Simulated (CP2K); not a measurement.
# NEXAFS of 3-methylpyrrole from linear-response TDDFT, part 3 of 3

Wanted: line positions and strengths at the C K edge of 3-methylpyrrole.

CP2K 2026.2; core excitations of 3-methylpyrrole by linear-response TDDFT with core-valence separation.

So far. Step 2 (Relaxing the start structure): The optimisation converged. Bond lengths (Å): C1–C2 1.500, C2–C3 1.430, C2–C6 1.386, C3–C4 1.384, C4–N5 1.377, N5–C6 1.381, C–H 1.084 to 1.101, N–H 1.012. Step 4 (GW2X correction, C K edge): Against PBEh(45%) in aug-cc-pVDZ, the leading lines move by +6.33 eV (C1, to 290.59), +5.46 eV (C2, to 287.88), +5.84 eV (C3, to 288.00), +5.68 eV (C4, to 288.32) and +5.67 eV (C6, to 288.41).

## 6. Another basis, C K edge

Level of this step: core excitations by linear-response TDDFT with core-valence separation, all-electron GAPW, PBEh(45%) (CP2K).

Changed: basis from aug-cc-pVDZ to aug-pc-1.

Input file run.inp:

```
&GLOBAL
  PROJECT mol
  RUN_TYPE ENERGY
  PRINT_LEVEL LOW
  PREFERRED_DIAG_LIBRARY SCALAPACK
&END GLOBAL
&FORCE_EVAL
  &DFT
    BASIS_SET_FILE_NAME EMSL_BASIS_SETS
    POTENTIAL_FILE_NAME POTENTIAL
    AUTO_BASIS RI_XAS MEDIUM
    CHARGE 0
    &MGRID
      CUTOFF 300
      REL_CUTOFF 50
      NGRIDS 5
    &END MGRID
    &QS
      METHOD GAPW
    &END QS
    &POISSON
      PERIODIC NONE
      PSOLVER WAVELET
    &END POISSON
    &SCF
      SCF_GUESS ATOMIC
      EPS_SCF 1.0E-07
      MAX_SCF 60
    &END SCF
    &XC
      &XC_FUNCTIONAL
        &HYB_GGA_XC_PBEH
          _BETA 0.45
        &END HYB_GGA_XC_PBEH
      &END XC_FUNCTIONAL
      &HF
        FRACTION 0.45
        &MEMORY
          MAX_MEMORY 4800
        &END MEMORY
      &END HF
    &END XC
    &XAS_TDP
      &DONOR_STATES
        DEFINE_EXCITED BY_INDEX
        ATOM_LIST 1 2 3 4 6
        STATE_TYPES 1s 1s 1s 1s 1s
        N_SEARCH 6
        LOCALIZE
      &END DONOR_STATES
      TAMM_DANCOFF T
      N_EXCITED 30
      GRID C 150 200
      &KERNEL
        RI_REGION 3
        &XC_FUNCTIONAL
          &HYB_GGA_XC_PBEH
            _BETA 0.45
          &END HYB_GGA_XC_PBEH
        &END XC_FUNCTIONAL
        &EXACT_EXCHANGE
          FRACTION 0.45
        &END EXACT_EXCHANGE
      &END KERNEL
    &END XAS_TDP
    &LOCALIZE
    &END LOCALIZE
  &END DFT
  &SUBSYS
    &CELL
      ABC 14 14 14
      PERIODIC NONE
    &END CELL
    &TOPOLOGY
      &CENTER_COORDINATES
      &END CENTER_COORDINATES
    &END TOPOLOGY
    &COORD
      C     1.956523    0.031470    0.077439
      C     0.458097    0.009449    0.018754
      C    -0.382469   -1.147276    0.023487
      C    -1.697212   -0.721837   -0.044496
      N    -1.684137    0.654387   -0.091765
      C    -0.381049    1.110004   -0.052475
      H     2.339388    1.060738    0.067327
      H     2.402228   -0.497407   -0.778993
      H     2.334061   -0.455883    0.989292
      H    -0.055901   -2.181422    0.072569
      H    -2.628602   -1.275670   -0.063593
      H    -2.505292    1.243098   -0.141256
      H    -0.155636    2.170351   -0.076291
    &END COORD
    &KIND C
      BASIS_SET aug-pc-1
      POTENTIAL ALL
    &END KIND
    &KIND N
      BASIS_SET aug-pc-1
      POTENTIAL ALL
    &END KIND
    &KIND H
      BASIS_SET aug-pc-1
      POTENTIAL ALL
    &END KIND
  &END SUBSYS
&END FORCE_EVAL
```

Run with:

```console
OMP_NUM_THREADS=2 cp2k.psmp -i run.inp -o run.out
```

Numbers of over 12 decimals in the logs are rounded to 6 here.

What it wrote:

```text
 [... SCF ...]
 Total energy:                                              -249.177394
 [...]
  # Start of calculations for donor state of type 1s for atom   3 of kind C
    The following localized MO(s) have been associated with the donor state(s)
    based on the overlap with the components of a minimal STO basis:
                                             Spin   MO index     overlap(sum)
                                                1          6          0.98785
[...]
Mulliken population analysis retricted to the associated MO(s) yields:
                                                  Spin  MO index     charge
                                                     1         4      0.987
    Calculations done:
    First singlet XAS excitation energy (eV):                282.162958
  !===========================================================================!
  !     End of TDDFPT driven X-rays absorption spectroscopy calculations      !
  !===========================================================================!
 ENERGY| Total FORCE_EVAL ( QS ) energy [hartree]           -249.177394
```

The job ended after 1.8 min (2 threads of Arm Neoverse V2, shared host; peak memory 2.4 GiB; 3.1 min of CPU time).

Against PBEh(45%) in aug-cc-pVDZ, the leading lines move by -0.24 eV (C1, to 284.02), -0.26 eV (C2, to 282.16), -0.22 eV (C3, to 281.94), -0.26 eV (C4, to 282.38) and -0.24 eV (C6, to 282.50).

| atom | energy (eV) | states | strength, one atom |
| --- | --- | --- | --- |
| C1 (bonded to C and 3 H) | 283.45 | 1 | 0.0046 |
|  | 284.02 | 1 | 0.0150 |
|  | 284.15 | 1 | 0.0174 |
|  | 284.68 | 1 | 0.0037 |
| C2 (bonded to 3 C) | 282.16 | 1 | 0.0546 |
|  | 284.12 | 1 | 0.0024 |
|  | 284.95 | 1 | 0.0026 |
|  | 286.09 | 1 | 0.0033 |
| C3 (bonded to 2 C and H) | 281.94 | 1 | 0.0484 |
|  | 283.45 | 1 | 0.0062 |
|  | 283.93 | 1 | 0.0022 |
|  | 284.00 | 1 | 0.0025 |
| C4 (bonded to C, N and H) | 282.38 | 1 | 0.0550 |
|  | 284.15 | 1 | 0.0099 |
|  | 285.02 | 1 | 0.0025 |
|  | 285.46 | 1 | 0.0022 |
| C6 (bonded to C, N and H) | 282.50 | 1 | 0.0523 |
|  | 284.05 | 1 | 0.0095 |
|  | 284.83 | 1 | 0.0021 |
|  | 285.16 | 1 | 0.0029 |

## 7. Full TDDFT, C K edge

Changed: the Tamm–Dancoff approximation dropped. The orbitals of the earlier run with this functional and basis are copied in, so most of the SCF is skipped.

Input file run.inp:

```
&GLOBAL
  PROJECT mol
  RUN_TYPE ENERGY
  PRINT_LEVEL LOW
  PREFERRED_DIAG_LIBRARY SCALAPACK
&END GLOBAL
&FORCE_EVAL
  &DFT
    BASIS_SET_FILE_NAME EMSL_BASIS_SETS
    POTENTIAL_FILE_NAME POTENTIAL
    AUTO_BASIS RI_XAS MEDIUM
    CHARGE 0
    &MGRID
      CUTOFF 300
      REL_CUTOFF 50
      NGRIDS 5
    &END MGRID
    &QS
      METHOD GAPW
    &END QS
    &POISSON
      PERIODIC NONE
      PSOLVER WAVELET
    &END POISSON
    &SCF
      SCF_GUESS RESTART
      EPS_SCF 1.0E-07
      MAX_SCF 60
    &END SCF
    &XC
      &XC_FUNCTIONAL
        &HYB_GGA_XC_PBEH
          _BETA 0.45
        &END HYB_GGA_XC_PBEH
      &END XC_FUNCTIONAL
      &HF
        FRACTION 0.45
        &MEMORY
          MAX_MEMORY 4800
        &END MEMORY
      &END HF
    &END XC
    &XAS_TDP
      &DONOR_STATES
        DEFINE_EXCITED BY_INDEX
        ATOM_LIST 1 2 3 4 6
        STATE_TYPES 1s 1s 1s 1s 1s
        N_SEARCH 6
        LOCALIZE
      &END DONOR_STATES
      TAMM_DANCOFF F
      N_EXCITED 30
      GRID C 150 200
      &KERNEL
        RI_REGION 3
        &XC_FUNCTIONAL
          &HYB_GGA_XC_PBEH
            _BETA 0.45
          &END HYB_GGA_XC_PBEH
        &END XC_FUNCTIONAL
        &EXACT_EXCHANGE
          FRACTION 0.45
        &END EXACT_EXCHANGE
      &END KERNEL
    &END XAS_TDP
    &LOCALIZE
    &END LOCALIZE
  &END DFT
  &SUBSYS
    &CELL
      ABC 14 14 14
      PERIODIC NONE
    &END CELL
    &TOPOLOGY
      &CENTER_COORDINATES
      &END CENTER_COORDINATES
    &END TOPOLOGY
    &COORD
      C     1.956523    0.031470    0.077439
      C     0.458097    0.009449    0.018754
      C    -0.382469   -1.147276    0.023487
      C    -1.697212   -0.721837   -0.044496
      N    -1.684137    0.654387   -0.091765
      C    -0.381049    1.110004   -0.052475
      H     2.339388    1.060738    0.067327
      H     2.402228   -0.497407   -0.778993
      H     2.334061   -0.455883    0.989292
      H    -0.055901   -2.181422    0.072569
      H    -2.628602   -1.275670   -0.063593
      H    -2.505292    1.243098   -0.141256
      H    -0.155636    2.170351   -0.076291
    &END COORD
    &KIND C
      BASIS_SET aug-cc-pVDZ
      POTENTIAL ALL
    &END KIND
    &KIND N
      BASIS_SET aug-cc-pVDZ
      POTENTIAL ALL
    &END KIND
    &KIND H
      BASIS_SET aug-cc-pVDZ
      POTENTIAL ALL
    &END KIND
  &END SUBSYS
&END FORCE_EVAL
```

What it wrote:

```text
 [... SCF ...]
 Total energy:                                              -249.248702
 [...]
  # Start of calculations for donor state of type 1s for atom   3 of kind C
    The following localized MO(s) have been associated with the donor state(s)
    based on the overlap with the components of a minimal STO basis:
                                             Spin   MO index     overlap(sum)
                                                1          6          0.97493
[...]
Mulliken population analysis retricted to the associated MO(s) yields:
                                                  Spin  MO index     charge
                                                     1         4      0.983
    Calculations done:
    First singlet XAS excitation energy (eV):                282.423561
  !===========================================================================!
  !     End of TDDFPT driven X-rays absorption spectroscopy calculations      !
  !===========================================================================!
 ENERGY| Total FORCE_EVAL ( QS ) energy [hartree]           -249.248702
```

It took 45 s on 2 threads; peak memory 2.4 GiB; 81 s of CPU time.

Against PBEh(45%) in aug-cc-pVDZ, the leading lines stay where they were.

## 8. The C K edge level by level

| level | exact exchange (%) | C1 (eV) | C2 (eV) | C3 (eV) | C4 (eV) | C6 (eV) |
| --- | --- | --- | --- | --- | --- | --- |
| PBE0 | 25 | 277.18 | 276.83 | 276.45 | 277.13 | 277.13 |
| PBEh(45%) | 45 | 284.26* | 282.42 | 282.16 | 282.64 | 282.74 |
| PBEh(45%) + GW2X | 45 | 290.59* | 287.88 | 288.00 | 288.32 | 288.41 |

Leading lines; a star marks one with a weaker line over the strength cut below it.

## 9. Summary of results

```json
{
  "C 1s ionisation energy, PBEh(45%) + GW2X": "C1 291.86, C2 291.03, C3 291.12, C4 292.06 and C6 291.92 eV",
  "C K edge, leading lines, PBEh(45%) + GW2X": "C1 290.59 eV, C2 287.88 eV, C3 288.00 eV, C4 288.32 eV and C6 288.41 eV"
}
```

At PBEh(45%) + GW2X the leading lines run from C2 (bonded to 3 C) to C1 (bonded to C and 3 H) over 2.71 eV. Lines are vertical, at one geometry, with no vibrational structure. GW2X ionisation energies and lines can be off by 1 to 2 eV either way, and a good line position may hide errors that cancel. These values hold no scalar relativity, about 0.1 eV for C 1s. Rydberg lines, and the discretised continuum above threshold, depend on the basis and the box.

[Banner, clock and machine lines of the logs are left out without a mark of their own.]

[Logs are printed without paths, hosts, clocks, repeated set-up lines and the standing remarks that a program may print on its own settings, such as how far it seeks lower states.]

[Hosts, paths, dates, database ids (printed as entryN), source tags and the programs' standing remarks are cut or masked in the printed files.]
